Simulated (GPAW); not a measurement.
# Core-hole calculation of the O K edge in SnO2 (Cassiterite, P4_2/mnm)

Aim: the near-edge shape at the O K edge of SnO2 (Cassiterite, P4_2/mnm), and what the core hole does to it.

Program: GPAW 26.7.0. Level of theory: X-ray absorption from dipole matrix elements to empty bands, plane-wave PAW LDA. Results are calculated unless marked as measured.

**1. The starting structure**

It takes space group P4_2/mnm (No. 136, tetragonal). The conventional cell has a = 4.738 Å, b = 4.738 Å, c = 3.187 Å, α = 90.00°, β = 90.00°, γ = 90.00°. Sn has 6 O at 2.05 to 2.06 Å nearest. Nearest to O lie 3 Sn at 2.05 to 2.06 Å. Farther neighbours and most contacts between anions are not listed.

Structure file:

```cif
data_structure
_symmetry_space_group_name_H-M 'P 1'
_symmetry_Int_Tables_number 1
_cell_length_a 4.7380
_cell_length_b 4.7380
_cell_length_c 3.1865
_cell_angle_alpha 90.000
_cell_angle_beta 90.000
_cell_angle_gamma 90.000
_cell_volume 71.53
loop_
_atom_site_label
_atom_site_type_symbol
_atom_site_fract_x
_atom_site_fract_y
_atom_site_fract_z
_atom_site_occupancy
Sn1 Sn 0.50000 0.50000 0.50000 1
Sn2 Sn 0.00000 0.00000 0.00000 1
O3 O 0.80710 0.19290 0.50000 1
O4 O 0.69290 0.69290 0.00000 1
O5 O 0.19290 0.80710 0.50000 1
O6 O 0.30710 0.30710 0.00000 1
```

**2. Ground state of the crystal**

The ground state comes first: it tells whether the system has a gap, which decides how the excited electron is treated.

Input file scf.py:

```python
import numpy as np
from ase import Atoms
from ase.parallel import parprint, paropen
from gpaw import GPAW, PW, FermiDirac, Mixer, MixerDif, setup_paths
from gpaw.test import gen
setup_paths.insert(0, '.')
gen('O', name='nch1s', xcname='LDA', corehole=(1, 0, 0), write_xml=True)
from gpaw.mpi import world
world.barrier()

atoms = Atoms('Sn2O4',
    cell=[[4.738, 0, 0],
     [0, 4.738, 0],
     [0, 0, 3.1865]],
    scaled_positions=[[0.5, 0.5, 0.5],
     [0, 0, 0],
     [0.8071, 0.1929, 0.5],
     [0.6929, 0.6929, 0],
     [0.1929, 0.8071, 0.5],
     [0.3071, 0.3071, 0]],
    pbc=True)
atoms.calc = calc = GPAW(legacy_gpaw=True, mode=PW(500), xc='LDA', setups={2: 'nch1s'},
    kpts={'size': (5, 5, 8), 'gamma': True}, occupations=FermiDirac(0.05),
    charge=0, mixer=Mixer(0.1, 5, 50), maxiter=150,
    convergence={'density': 0.0001}, txt='scf.txt')
energy = atoms.get_potential_energy() + calc.get_reference_energy()
ef = calc.get_fermi_level()
out = dict(energy=energy, fermi=ef, forces=atoms.get_forces().tolist())
parprint(f'all-electron energy {energy:.4f} eV, Fermi level {ef:.4f} eV')
ev = np.array([[calc.get_eigenvalues(k, s) for k in range(len(calc.get_ibz_k_points()))] for s in range(calc.get_number_of_spins())])
out['homo'], out['lumo'], out['counts'] = ev[ev < ef].max(), ev[ev > ef].min(), sorted(set((ev < ef).sum((0, 2)).tolist()))
out['filled'] = (ev[:, 0] < ef).sum(1).tolist()
import json
with paropen('out.json', 'w') as f:
    json.dump(out, f)
```

Run with:

```sh
OMP_NUM_THREADS=1 mpirun -n 4 gpaw python scf.py
```

Numbers of over 12 decimals in the logs are rounded to 6 here.

The program printed:

```text
Input parameters:
  convergence: {density: 0.0001}
  kpts: {gamma: True,
         size: (5, 5, 8)}
  maxiter: 150
  mixer: {backend: pulay,
          beta: 0.1,
          method: separate,
          nmaxold: 5,
          weight: 50}
  mode: {ecut: 500.0,
         name: pw}
  occupations: {fixmagmom: False,
                name: fermi-dirac,
                width: 0.05}
  setups: {2: nch1s}

Initialize ...

[... PAW data sets ...]

Reference energy: -343842.805895  # eV

Spin-paired calculation

[... convergence settings ...]
Symmetries present (total): 4
  [... symmetry matrices ...]

200 k-points: 5 x 5 x 8 Monkhorst-Pack grid + [0.000000,0.000000,1/16]
45 k-points in the irreducible part of the Brillouin zone
       k-points in crystal coordinates                weights
   0:     0.00000000    0.00000000    0.00000000          1/200
   1:     0.00000000    0.00000000    0.12500000          2/200
   2:     0.00000000    0.00000000    0.25000000          2/200
   3:     0.00000000    0.00000000    0.37500000          2/200
   4:     0.00000000    0.00000000    0.50000000          1/200
   5:     0.20000000   -0.20000000    0.00000000          2/200
   6:     0.20000000   -0.20000000    0.12500000          4/200
   7:     0.20000000   -0.20000000    0.25000000          4/200
   8:     0.20000000   -0.20000000    0.37500000          4/200
   9:     0.20000000   -0.20000000    0.50000000          2/200
          ...
  44:     0.40000000    0.40000000    0.50000000          2/200

Wave functions: Plane wave expansion
  Cutoff energy: 500.000 eV
  Number of coefficients (min, max): 1794, 1843
  Pulay-stress correction: 0.000000 eV/Ang^3 (de/decut=0.000000)
  Using FFTW library
  Wavefunction extrapolation:
    Improved wavefunction reuse through dual PAW basis

Occupation numbers: Fermi-Dirac:
  width: 0.0500  # eV

Eigensolver
   Davidson(niter=2)

Densities:
  Coarse grid: 25*25*18 grid
  Fine grid: 50*50*36 grid
  Total Charge: 0.000000

Density mixing:
  Method: separate
  Backend: pulay
  Linear mixing parameter: 0.1
  old densities: 5
  Width of damping distribution: 1.1
  Damping of long wavelength oscillations: 50

[... Hamiltonian set-up ...]
Number of atoms: 6
Number of atomic orbitals: 34
Number of bands in calculation: 34
Number of valence electrons: 52
Bands to converge: occupied

... initialized

Initializing position-dependent things.

Density initialized from atomic densities
Creating initial wave functions:
  34 bands from LCAO basis set

Positions:
   0 Sn     2.369000    2.369000    1.593250    ( 0.0000,  0.0000,  0.0000)
   1 Sn     0.000000    0.000000    0.000000    ( 0.0000,  0.0000,  0.0000)
   2 O      3.824040    0.913960    1.593250    ( 0.0000,  0.0000,  0.0000)
   3 O      3.282960    3.282960    0.000000    ( 0.0000,  0.0000,  0.0000)
   4 O      0.913960    3.824040    1.593250    ( 0.0000,  0.0000,  0.0000)
   5 O      1.455040    1.455040    0.000000    ( 0.0000,  0.0000,  0.0000)

Unit cell:
           periodic     x           y           z      points  spacing
  1. axis:    yes    4.738000    0.000000    0.000000    25     0.1895
  2. axis:    yes    0.000000    4.738000    0.000000    25     0.1895
  3. axis:    yes    0.000000    0.000000    3.186500    18     0.1770

  Lengths:   4.738000   4.738000   3.186500
  Angles:   90.000000  90.000000  90.000000

Effective grid spacing dv^(1/3) = 0.1853

iter:   1   -47.534580
iter:   2   -44.940252   -0.69  -0.91
iter:   3   -42.307953   -0.50  -1.02
iter:   4   -42.345559   -1.56  -1.41
iter:   5   -42.189630   -2.26  -1.71
iter:   6   -42.190198   -3.63  -2.70
iter:   7   -42.189721c  -4.76  -2.64
iter:   8   -42.188464c  -4.06  -2.81
iter:   9   -42.188445c  -5.68  -3.59
iter:  10   -42.188489c  -5.50  -3.73
iter:  11   -42.188440c  -5.64  -3.54
iter:  12   -42.188440c  -7.24  -4.31c
iter:  13   -42.188439c  -7.41c -4.53c

Converged after 13 iterations.

Dipole moment: (0.000000, -0.000000, -0.000000) |e|*Ang

Energy contributions relative to reference atoms: (reference = -343842.805895)

Kinetic:        +57.044285
Potential:      -47.679845
External:        +0.000000
XC:             -50.864256
Entropy (-ST):   -0.000000
Local:           -0.688623
SIC:             +0.000000
--------------------------
Free energy:    -42.188439
Extrapolated:   -42.188439

Showing only first 2 kpts
 Kpt  Band  Eigenvalues  Occupancy
  0    24      4.91556    2.00000
  0    25      5.71603    1.99998
  0    26      6.84906    0.00003
  0    27     11.64913    0.00000

  1    24      4.96597    2.00000
  1    25      5.58550    2.00000
  1    26      7.82143    0.00000
  1    27     11.97650    0.00000

Fermi level: 6.28901

Gap: 1.133 eV
Transition (v -> c):
  (s=0, k=0, n=25, [0.00, 0.00, 0.00]) -> (s=0, k=0, n=26, [0.00, 0.00, 0.00])
No difference between direct/indirect transitions

Forces in eV/Ang:
  0 Sn   -0.00000    0.00000    0.00000
  1 Sn    0.00000   -0.00000    0.00000
  2 O    -0.06703    0.06703    0.00000
  3 O     0.04638    0.04638    0.00000
  4 O     0.06703   -0.06703    0.00000
  5 O    -0.04638   -0.04638    0.00000
Scalar-relativistic atomic LDA calculation for O (Oxygen, Z=8)
Core hole in 1s state (1s occupation: 2.0)
300 radial gridpoints.
|------------------------------------------------|
|------------------------------------------------|
[... the atom generator's iteration count ...]

Energy contributions:
-------------------------
Kinetic:      +74.266897
XC:            -7.772280
Potential:   -141.018865
-------------------------
Total:        -74.524248

state      eigenvalue         ekin         rmax
-----------------------------------------------
1s^2.0 :   -18.772897    28.821965        0.130
2s^2.0 :    -0.872866     3.204810        0.874
2p^4.0 :    -0.337925     2.553337        0.813
-----------------------------------------------
(units: Bohr and Hartree)

Generating PAW setup
Kinetic energy of the core from tauc = 57.689706
Cutoffs:
rc(s)=1.300
rc(p)=1.130
rc(d)=1.170
rc(vbar)=1.300
rc(comp)=1.260
rc(nct)=1.300

Kinetic energy of the core states: 57.643930
Charge: 0.0
Core electrons: 2.0
Valence electrons: 6.0
Pseudo-core charge: 0.000776
Shape function alpha=6.299
Pseudo-electron charge 5.666261
state    eigenvalue         norm
--------------------------------
2s(2) :    -0.872866     1.079797
*s    :     0.127134
2p(4) :    -0.337925     0.876472
*p    :     0.662075
*d    :     0.000000
--------------------------------

Diagonalizing with gridspacing h=0.050

state   all-electron     PAW
-------------------------------
2s:      -0.872866    -0.873954
2p:      -0.337925    -0.341740
*d:                    0.050276
*f:                    0.077289
-------------------------------
all-electron energy -343884.9943 eV, Fermi level 6.2890 eV
```

The job ended after 13 s (4 MPI ranks of Arm Neoverse V2, shared host; peak memory 0.2 GiB).

The mesh shows a gap of 1.13 eV, so the hole is first treated in a charged cell, without the excited electron.

**3. Spectrum without a core hole, O atom 3**

This cheap baseline ignores the attraction of the hole: it shows the absorber's empty states as they are in the ground state. The data set with a hole of occupation 0 only carries the core orbital.

The absorber has 3 Sn at 2.05 Å (distorted trigonal planar, site symmetry m2m).

Input file xas.py:

```python
import numpy as np
from ase import Atoms
from ase.parallel import parprint, paropen
from gpaw import GPAW, PW, FermiDirac, Mixer, MixerDif, setup_paths
from gpaw.test import gen
setup_paths.insert(0, '.')
gen('O', name='nch1s', xcname='LDA', corehole=(1, 0, 0), write_xml=True)
from gpaw.mpi import world
world.barrier()

atoms = Atoms('Sn2O4',
    cell=[[4.738, 0, 0],
     [0, 4.738, 0],
     [0, 0, 3.1865]],
    scaled_positions=[[0.5, 0.5, 0.5],
     [0, 0, 0],
     [0.8071, 0.1929, 0.5],
     [0.6929, 0.6929, 0],
     [0.1929, 0.8071, 0.5],
     [0.3071, 0.3071, 0]],
    pbc=True)
atoms.calc = calc = GPAW(legacy_gpaw=True, mode=PW(500), xc='LDA', setups={2: 'nch1s'},
    kpts={'size': (5, 5, 8), 'gamma': True}, occupations=FermiDirac(0.02),
    charge=0, mixer=Mixer(0.1, 5, 50), maxiter=150,
    convergence={'density': 0.0001}, txt='scf.txt')
energy = atoms.get_potential_energy() + calc.get_reference_energy()
ef = calc.get_fermi_level()
out = dict(energy=energy, fermi=ef, forces=atoms.get_forces().tolist())
parprint(f'all-electron energy {energy:.4f} eV, Fermi level {ef:.4f} eV')
ev = np.array([[calc.get_eigenvalues(k, s) for k in range(len(calc.get_ibz_k_points()))] for s in range(calc.get_number_of_spins())])
out['homo'], out['lumo'], out['counts'] = ev[ev < ef].max(), ev[ev > ef].min(), sorted(set((ev < ef).sum((0, 2)).tolist()))
out['filled'] = (ev[:, 0] < ef).sum(1).tolist()

from ase.units import Ha
from gpaw.xas import dipole_matrix_elements
nb = int(calc.get_number_of_electrons() / 2) + 46
top, nb = nb, nb + 8 + nb // 12
nscf = calc.fixed_density(kpts={'size': (5, 5, 7), 'gamma': True}, nbands=nb,
    convergence={'bands': top, 'eigenstates': 1e-5}, maxiter=60, txt='nscf.txt')
cell = atoms.cell.array
ops = [cell.T @ U.T @ np.linalg.inv(cell.T) for U in nscf.wfs.kd.symmetry.op_scc]
filled = [26]  # bands filled in the ground state, by spin
E = np.arange(-25, 34, 0.1)
fwhm = np.interp(E, [4, 25], [0.9, 3.5])
Y, X, zero, highest = 0, 0, 1e9, 1e9
for spin in range(nscf.get_number_of_spins()):
    wfs = nscf.wfs
    A = dipole_matrix_elements(wfs.setups[2])
    eps = np.zeros((wfs.kd.nibzkpts, nb))
    d = np.zeros((3, A.shape[1], wfs.kd.nibzkpts, nb), complex)
    for kpt in wfs.kpt_u:
        if kpt.s == spin and 2 in kpt.P_ani:
            eps[kpt.k] = kpt.eps_n * Ha
            d[:, :, kpt.k] = (kpt.weight * wfs.nspins / 2) ** 0.5 * np.inner(A, kpt.P_ani[2])
    world.sum(eps)
    world.sum(d)
    T = np.einsum('amkn,bmkn->abkn', d, d.conj()).real
    T = sum(np.einsum('ai,ijkn,bj->abkn', R, T, R) for R in ops) / len(ops)
    empty = np.ones_like(eps, bool) & (np.arange(nb) >= filled[spin])
    zero, highest = min(zero, eps[empty].min()), min(highest, eps[:, top - 1].min())
    lines = [(eps, T, empty)] if spin == 0 else lines + [(eps, T, empty)]
for eps, T, empty in lines:
    f = np.einsum('aakn->akn', T).reshape(3, -1)
    x = eps.ravel() - zero
    w = np.interp(x, E, fwhm) / 2.35482
    g = np.exp(-0.5 * ((E[:, None] - x) / w) ** 2) / (w * (2 * np.pi) ** 0.5)
    Y = Y + (f * empty.ravel()) @ g.T
    X = X + (f * ~empty.ravel()) @ g.T
out.update(E=E.round(2).tolist(), xas=Y.tolist(), xes=X.tolist(), zero=zero, valid=highest - zero, nk=len(eps), nb=nb)
for i in range(0, len(E), 10):
    parprint(f'{E[i]:7.2f}', *(f'{v:10.3e}' for v in Y[:, i]))
import json
with paropen('out.json', 'w') as f:
    json.dump(out, f)
```

Run with:

```sh
OMP_NUM_THREADS=1 mpirun -n 4 gpaw python xas.py
```

The program printed:

```text
Input parameters:
  convergence: {density: 0.0001}
  kpts: {gamma: True,
         size: (5, 5, 8)}
  maxiter: 150
  mixer: {backend: pulay,
          beta: 0.1,
          method: separate,
          nmaxold: 5,
          weight: 50}
  mode: {ecut: 500.0,
         name: pw}
  occupations: {fixmagmom: False,
                name: fermi-dirac,
                width: 0.02}
  setups: {2: nch1s}

Initialize ...

[...]
*p    :     0.662075
*d    :     0.000000
--------------------------------

Diagonalizing with gridspacing h=0.050

state   all-electron     PAW
-------------------------------
2s:      -0.872866    -0.873954
2p:      -0.337925    -0.341740
*d:                    0.050276
*f:                    0.077289
-------------------------------
all-electron energy -343884.9943 eV, Fermi level 6.3992 eV
[...]
32.00  9.239e-05  9.239e-05  1.007e-04
  33.00  9.820e-05  9.820e-05  9.546e-05
[key lines of the parts left out:]
Converged after 13 iterations.
Dipole moment: (0.000000, -0.000000, -0.000000) |e|*Ang
Free energy:    -42.188439
Fermi level: 6.39919
```

It took 29 s on 4 MPI ranks; peak memory 0.27 GiB; 1.9 min of CPU time.

The O K spectrum, O atom 3, no core hole (energy from the lowest empty level; intensity scaled to a mean of 1 over the first 20 eV; polarised curves are means over the symmetry-equivalent atoms):

```csv
E (eV),isotropic,ε ⊥ c,ε ∥ c
-2.00,0.00,0.00,0.00
-1.25,0.00,0.00,0.00
-0.50,0.00,0.00,0.00
0.25,0.01,0.01,0.00
1.00,0.06,0.07,0.06
1.75,0.17,0.15,0.19
2.50,0.31,0.34,0.24
3.25,0.92,0.79,1.17
4.00,1.74,1.31,2.59
4.75,1.59,1.10,2.56
5.50,1.03,0.79,1.50
6.25,0.72,0.60,0.97
7.00,0.97,0.72,1.47
7.75,1.23,0.88,1.94
8.50,1.35,1.01,2.03
9.25,2.10,1.79,2.73
10.00,2.75,2.88,2.50
10.75,3.03,3.57,1.97
11.50,2.42,2.84,1.56
12.25,1.28,1.43,0.98
13.00,0.66,0.70,0.56
13.75,0.47,0.52,0.36
14.50,0.39,0.44,0.27
15.25,0.37,0.40,0.30
16.00,0.41,0.42,0.39
16.75,0.47,0.48,0.45
17.50,0.52,0.56,0.45
18.25,0.56,0.62,0.44
19.00,0.57,0.64,0.43
19.75,0.56,0.62,0.44
20.50,0.55,0.60,0.46
21.25,0.57,0.62,0.48
22.00,0.61,0.66,0.51
22.75,0.65,0.69,0.57
23.50,0.67,0.68,0.66
24.25,0.70,0.65,0.79
25.00,0.73,0.63,0.93
25.75,0.77,0.63,1.04
26.50,0.79,0.64,1.09
27.25,0.78,0.63,1.08
28.00,0.75,0.63,1.01
28.75,0.74,0.64,0.94
29.50,0.77,0.70,0.92
30.25,0.86,0.81,0.97
31.00,0.99,0.94,1.09
31.75,1.11,1.07,1.19
```

Main maxima below 24 eV (height): 4.2 eV (1.80) and 10.7 eV (3.04). A K edge sees empty p states on the absorber.

The same matrix elements for filled bands give the O K emission of O atom 3 (ground-state approximation; energy from the lowest empty level, largest value 1):

```csv
E (eV),emission
-24.00,0.00
-23.25,0.00
-22.50,0.00
-21.75,0.00
-21.00,0.01
-20.25,0.00
-19.50,0.00
-18.75,0.00
-18.00,0.00
-17.25,0.00
-16.50,0.00
-15.75,0.00
-15.00,0.00
-14.25,0.00
-13.50,0.00
-12.75,0.00
-12.00,0.00
-11.25,0.00
-10.50,0.00
-9.75,0.01
-9.00,0.08
-8.25,0.10
-7.50,0.07
-6.75,0.11
-6.00,0.22
-5.25,0.34
-4.50,0.33
-3.75,0.36
-3.00,0.60
-2.25,0.99
-1.50,0.42
-0.75,0.02
0.00,0.00
0.75,0.00
1.50,0.00
2.25,0.00
3.00,0.00
```

Emission maxima: -2.2 eV (1.00).

**4. Supercell without a hole, the energy reference**

The photon energy needs a difference of total energies, so the cell and mesh of the coming hole run are first run without a hole.

scf.py, as its differences from that of step 2:

```diff
@@ -10,15 +10,33 @@
 
-atoms = Atoms('Sn2O4',
-    cell=[[4.738, 0, 0],
-     [0, 4.738, 0],
-     [0, 0, 3.1865]],
-    scaled_positions=[[0.5, 0.5, 0.5],
+atoms = Atoms('Sn8O16',
+    cell=[[-4.738, 4.738, 0],
+     [-4.738, -4.738, 0],
+     [4.738, 0, 6.373]],
+    scaled_positions=[[0.125, 0.625, 0.25],
+     [0.625, 0.125, 0.25],
+     [0.375, 0.875, 0.75],
+     [0.875, 0.375, 0.75],
      [0, 0, 0],
-     [0.8071, 0.1929, 0.5],
-     [0.6929, 0.6929, 0],
-     [0.1929, 0.8071, 0.5],
-     [0.3071, 0.3071, 0]],
+     [0.5, 0.5, 0],
+     [0.25, 0.25, 0.5],
+     [0.75, 0.75, 0.5],
+     [0.8179, 0.625, 0.25],
+     [0.3179, 0.125, 0.25],
+     [0.0679, 0.875, 0.75],
+     [0.5679, 0.375, 0.75],
+     [0, 0.3071, 0],
+     [0.5, 0.8071, 0],
+     [0.25, 0.5571, 0.5],
+     [0.75, 0.0571, 0.5],
+     [0.4321, 0.625, 0.25],
+     [0.9321, 0.125, 0.25],
+     [0.6821, 0.875, 0.75],
+     [0.1821, 0.375, 0.75],
+     [0, 0.6929, 0],
+     [0.5, 0.1929, 0],
+     [0.25, 0.9429, 0.5],
+     [0.75, 0.4429, 0.5]],
     pbc=True)
-atoms.calc = calc = GPAW(legacy_gpaw=True, mode=PW(500), xc='LDA', setups={2: 'nch1s'},
-    kpts={'size': (5, 5, 8), 'gamma': True}, occupations=FermiDirac(0.05),
+atoms.calc = calc = GPAW(legacy_gpaw=True, mode=PW(500), xc='LDA', setups={8: 'nch1s'},
+    kpts={'size': (3, 3, 3), 'gamma': True}, occupations=FermiDirac(0.02),
     charge=0, mixer=Mixer(0.1, 5, 50), maxiter=150,
```

Run with:

```sh
OMP_NUM_THREADS=1 mpirun -n 4 gpaw python scf.py
```

The program printed:

```text
Input parameters:
  convergence: {density: 0.0001}
  kpts: {gamma: True,
         size: (3, 3, 3)}
  maxiter: 150
  mixer: {backend: pulay,
          beta: 0.1,
          method: separate,
          nmaxold: 5,
          weight: 50}
  mode: {ecut: 500.0,
         name: pw}
  occupations: {fixmagmom: False,
                name: fermi-dirac,
                width: 0.02}
  setups: {8: nch1s}

Initialize ...

[...]
<dir> UserWarning: Initial realspace grid (35,35,42) inconsistent with symmetries.
  warnings.warn(
<dir> UserWarning: Initial realspace grid (35,35,42) inconsistent with symmetries.
  warnings.warn(
<dir> UserWarning: Using symmetrized grid: (35,42,42).

  warnings.warn('Using symmetrized grid: ({},{},{}).\n'.format(*N_c))
<dir> UserWarning: Using symmetrized grid: (35,42,42).

  warnings.warn('Using symmetrized grid: ({},{},{}).\n'.format(*N_c))
all-electron energy -1375540.0022 eV, Fermi level 6.3992 eV
[key lines of the parts left out:]
Converged after 17 iterations.
Dipole moment: (-0.000000, -0.000000, -0.000000) |e|*Ang
Free energy:   -168.778599
Fermi level: 6.39919
```

It took 1.9 min on 4 MPI ranks; peak memory 0.35 GiB; 7.4 min of CPU time.

Reference energy: -1375540.002 eV with the cores included.

(Part 1 of 3 ends here.)

[Banner, clock and machine lines of the logs are left out without a mark of their own.]

[Logs are printed without paths, hosts, clocks, repeated set-up lines and the standing remarks that a program may print on its own settings, such as how far it seeks lower states.]

[Hosts, paths, dates, database ids (printed as entryN), source tags and the programs' standing remarks are cut or masked in the printed files.]

[Lists of maxima count a maximum above −3 eV only where it reaches 4 % of the highest in the window and stands out from its surroundings by 2 % of it (1.5 % where it reaches 55 %); shoulders and weaker maxima are passed over, and of the rest the first, up to two pre-edge ones and the few strongest are named.]
